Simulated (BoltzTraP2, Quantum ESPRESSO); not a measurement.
# YSb (invented, zincblende type): band edges, effective masses and transport, part 6 of 6

How do electrons and holes move in YSb (invented, zincblende type)? Find the band edges, their curvature and the transport coefficients against doping.

Quantum ESPRESSO 7.5; DFT PBE, scalar-relativistic, plane waves, SSSP efficiency pseudopotentials.

So far, hole density-of-states mass at 300 K (m_e): step 8 (Boltzmann transport at constant relaxation time) 8.49.

### 9. The same bands in BoltzTraP2

A public code on the same bands checks the own sums.

This step: DFT PBE, scalar-relativistic, plane waves, SSSP efficiency pseudopotentials; rigid bands, constant relaxation time (BoltzTraP2 26.3.1).

The run is started by

```bash
$ btp2 -vv -n 4 interpolate -m 3 -e -0.1 -E 0.1 x.save
$ btp2 -vv -n 4 integrate interpolation.bt2 200:900:200
```

Numbers of over 12 decimals in the logs are rounded to 6 here.

Output:

```text
[... loader messages cut ...]
INFO    │ successfully loaded a Quantum ESPRESSO calculation
INFO    │ Fermi energy: 0.192908
INFO    │ Number of independent second-order linear response tensors: 1
INFO    │ Nvalence (before BANDANA) = 26
INFO    │ BANDANA output
INFO    │ 10 0.125961 0.174010 True
INFO    │ 11 0.153861 0.192908 True
INFO    │ 12 0.174010 0.192908 True
INFO    │ 13 0.246874 0.298983 True
INFO    │ 14 0.287340 0.310316 True
INFO    │ Nvalence (after BANDANA chops off low and high lying bands) = 6.0
INFO    │ there are 145 irreducible k points in the input
INFO    │ 435 irreducible k points have been requested
INFO    │ 48 unique rotations
INFO    │ 20880 total k points in the sphere
INFO    │ 556 irreducible k points have been generated
INFO    │ the interpolation took 0.131 s
INFO    │ about to save the results to <dir>
INFO    │ saving the results took 0.0328 s
INFO    │ successfully loaded a BT2 calculation
INFO    │ Fermi energy: 0.192908
INFO    │ sucessfully loaded interpolation.bt2
INFO    │ rebuilding the bands took 0.225 s
INFO    │ computing the DOS took 0.132 s
INFO    │ smoothing the DOS took 0.00087 s
INFO    │ Temperatures: [200. 400. 600. 800.]
INFO    │ Fermi level from DFT: 0.192908
INFO    │ Refined Fermi level: 0.219969
INFO    │ Intrinsic chemical potential for each T: [0.21996916 0.21996916 0.21996916 0.21996916]
INFO    │ Chemical potentials: [0.14924627 0.14956271 0.14987914 0.15019557 0.15051201 0.15082844
INFO    │  ...
INFO    │ computing the FD moments took 0.189 s
INFO    │ trace output file: interpolation.trace
INFO    │ conductivity/seebeck output file: interpolation.condtens
INFO    │ Hall coefficient output file: interpolation.halltens
INFO    │ JSON output file: interpolation.btj
```

It took 4.7 s on 4 threads of Arm Neoverse V1, shared host; peak memory 0.27 GiB.

Resolved: 1.6 or more steps of the interpolation mesh to the thermal or Fermi wavevector, and some 400 points in the thermal shell; interpolated between the rows of .condtens and .halltens to the stated doping; x, y and z agree. Transport, by row, the first 40 of 48 rows:

| T (K) | doping (cm^-3, + holes) | mu - E_VBM (eV) | S x (uV/K) | sigma/tau x (1/(Ω m s)) | kappa_e/tau x (W/(m K s)) | R_H xyz, B along z (cm³/C) | resolved by the mesh |
| --- | --- | --- | --- | --- | --- | --- | --- |
| 200 | -1.00e21 | 1.54 | -99.6 | 1.90e19 | 7.92e13 | -0.0043 | yes |
| 200 | -3.00e20 | 1.491 | -180.1 | 4.98e18 | 2.11e13 | -0.0157 | no |
| 200 | -1.00e20 | 1.464 | -267.3 | 1.58e18 | 6.44e12 | -0.0481 | yes |
| 200 | -3.00e19 | 1.44 | -368.7 | 4.67e17 | 1.87e12 | -0.162 | yes |
| 200 | -1.00e19 | 1.42 | -462.7 | 1.55e17 | 6.15e11 | -0.487 | yes |
| 200 | -1.00e18 | 1.38 | -660.8 | 1.54e16 | 6.10e10 | -4.87 | yes |
| 200 | 1.00e18 | 0.0985 | 704.6 | 1.10e16 | 3.95e10 | 10.9 | yes |
| 200 | 1.00e19 | 0.0586 | 506.6 | 1.10e17 | 3.96e11 | 1.09 | yes |
| 200 | 3.00e19 | 0.0393 | 412.7 | 3.28e17 | 1.19e12 | 0.365 | yes |
| 200 | 1.00e20 | 0.0173 | 311.5 | 1.08e18 | 3.95e12 | 0.11 | yes |
| 200 | 3.00e20 | -0.0051 | 223.6 | 3.16e18 | 1.17e13 | 0.037 | yes |
| 200 | 1.00e21 | -0.0359 | 139 | 9.62e18 | 3.80e13 | 0.0116 | yes |
| 400 | -1.00e21 | 1.53 | -150.7 | 1.97e19 | 1.40e14 | -0.00408 | yes |
| 400 | -3.00e20 | 1.466 | -251.1 | 5.54e18 | 3.86e13 | -0.0144 | yes |
| 400 | -1.00e20 | 1.421 | -344.4 | 1.81e18 | 1.25e13 | -0.0439 | yes |
| 400 | -3.00e19 | 1.378 | -447.6 | 5.37e17 | 3.72e12 | -0.147 | yes |
| 400 | -1.00e19 | 1.339 | -542.1 | 1.79e17 | 1.24e12 | -0.442 | yes |
| 400 | -1.00e18 | 1.26 | -740.4 | 1.78e16 | 1.23e11 | -4.42 | yes |
| 400 | 1.00e18 | 0.2392 | 800.3 | 8.64e15 | 5.19e10 | 12.5 | yes |
| 400 | 1.00e19 | 0.1597 | 602.1 | 8.63e16 | 5.22e11 | 1.25 | yes |
| 400 | 3.00e19 | 0.1217 | 507.7 | 2.58e17 | 1.57e12 | 0.418 | yes |
| 400 | 1.00e20 | 0.0795 | 404.6 | 8.57e17 | 5.20e12 | 0.126 | yes |
| 400 | 3.00e20 | 0.0397 | 311.9 | 2.53e18 | 1.55e13 | 0.0422 | yes |
| 400 | 1.00e21 | -0.0082 | 214.2 | 8.05e18 | 5.01e13 | 0.013 | yes |
| 600 | -1.00e21 | 1.514 | -180.9 | 2.00e19 | 1.92e14 | -0.00386 | yes |
| 600 | -3.00e20 | 1.431 | -284.9 | 5.82e18 | 5.39e13 | -0.0134 | yes |
| 600 | -1.00e20 | 1.369 | -379.6 | 1.92e18 | 1.76e13 | -0.0407 | yes |
| 600 | -3.00e19 | 1.304 | -483.3 | 5.73e17 | 5.25e12 | -0.136 | yes |
| 600 | -1.00e19 | 1.247 | -578 | 1.91e17 | 1.75e12 | -0.41 | yes |
| 600 | -1.00e18 | 1.128 | -776.4 | 1.90e16 | 1.74e11 | -4.1 | yes |
| 600 | 1.00e18 | 0.3939 | 846.3 | 7.35e15 | 5.91e10 | 14.1 | yes |
| 600 | 1.00e19 | 0.2748 | 648 | 7.35e16 | 5.96e11 | 1.41 | yes |
| 600 | 3.00e19 | 0.2178 | 553.4 | 2.20e17 | 1.79e12 | 0.469 | yes |
| 600 | 1.00e20 | 0.1551 | 450 | 7.32e17 | 5.96e12 | 0.141 | yes |
| 600 | 3.00e20 | 0.0967 | 356 | 2.18e18 | 1.78e13 | 0.0473 | yes |
| 600 | 1.00e21 | 0.0291 | 254.7 | 7.04e18 | 5.89e13 | 0.0145 | yes |
| 800 | -1.00e21 | 1.493 | -201.1 | 2.01e19 | 2.38e14 | -0.00367 | yes |
| 800 | -3.00e20 | 1.39 | -306 | 5.94e18 | 6.77e13 | -0.0127 | yes |
| 800 | -1.00e20 | 1.309 | -401.1 | 1.97e18 | 2.22e13 | -0.0384 | yes |
| 800 | -3.00e19 | 1.224 | -504.9 | 5.89e17 | 6.63e12 | -0.128 | yes |

Where its mesh resolves the carriers it lies within 1 µV/K of the own sums, in the mean over directions.

### 10. Summary of results

```json
{
 "gap": "1.468 eV, direct",
 "valence-band maximum": "X",
 "conduction-band minimum": "X",
 "electron masses (mₑ)": "2.14, 3.59, 3.59",
 "electron valleys": "3",
 "hole valleys": "3",
 "hole masses along [100], from the top branch down (mₑ)": "1.62, 1.62",
 "hole masses along [111], from the top branch down (mₑ)": "2.84, 0.548",
 "Seebeck coefficient at 300 K, n-type 1e19 cm⁻³ (x, y, z)": "-513, -513, -513 µV/K",
 "Seebeck coefficient at 300 K, p-type 1e19 cm⁻³ (x, y, z)": "565, 565, 565 µV/K"
}
```

What this shows: YSb (invented, zincblende type) has a direct gap of 1.47 eV at this level, from X to X, with conductivity masses of 2.9 mₑ (from the curvature) for electrons and 2.9 mₑ (thermal average) for holes. The thermal electron mass at 300 K is 1.7 mₑ, far from the curvature value, so the band is not a simple parabola over kT or further valleys take part. The conduction valley is anisotropic: its heaviest mass is 1.7 times its lightest. The valence top is 2-fold degenerate, so holes have several branches whose masses depend on direction. At 1e20 cm⁻³ and 300 K the power factor over τ is larger for electrons, by a factor of 1.3; equal relaxation times are assumed, which favours heavy bands. At low doping and high temperature, carriers excited across this gap cut the Seebeck coefficient and raise the Lorenz number. BoltzTraP2 and the finer own interpolation differ by 0 µV/K in the median over 12 shared points, 0 at most. Between 1e17 and 1e18 cm⁻³ the Seebeck coefficient of holes falls by 198 µV/K, the (k/e) ln 10 = 198 µV/K a decade of a non-degenerate gas. Semilocal functionals usually give gaps that are too small, and light masses that are too light along with them. Spin–orbit coupling is left out, which can shift and split bands of the heavier elements. The structure was built on a prototype and is not known to exist; its stability against other structures was not tested.

[Launcher and loader lines and one remark on files are left out of these logs.]

[Logs are printed without paths, hosts, clocks, repeated set-up lines and the standing remarks that a program may print on its own settings, such as how far it seeks lower states.]

[Hosts, paths, dates, database ids (printed as entryN), source tags and the programs' standing remarks are cut or masked in the printed files.]
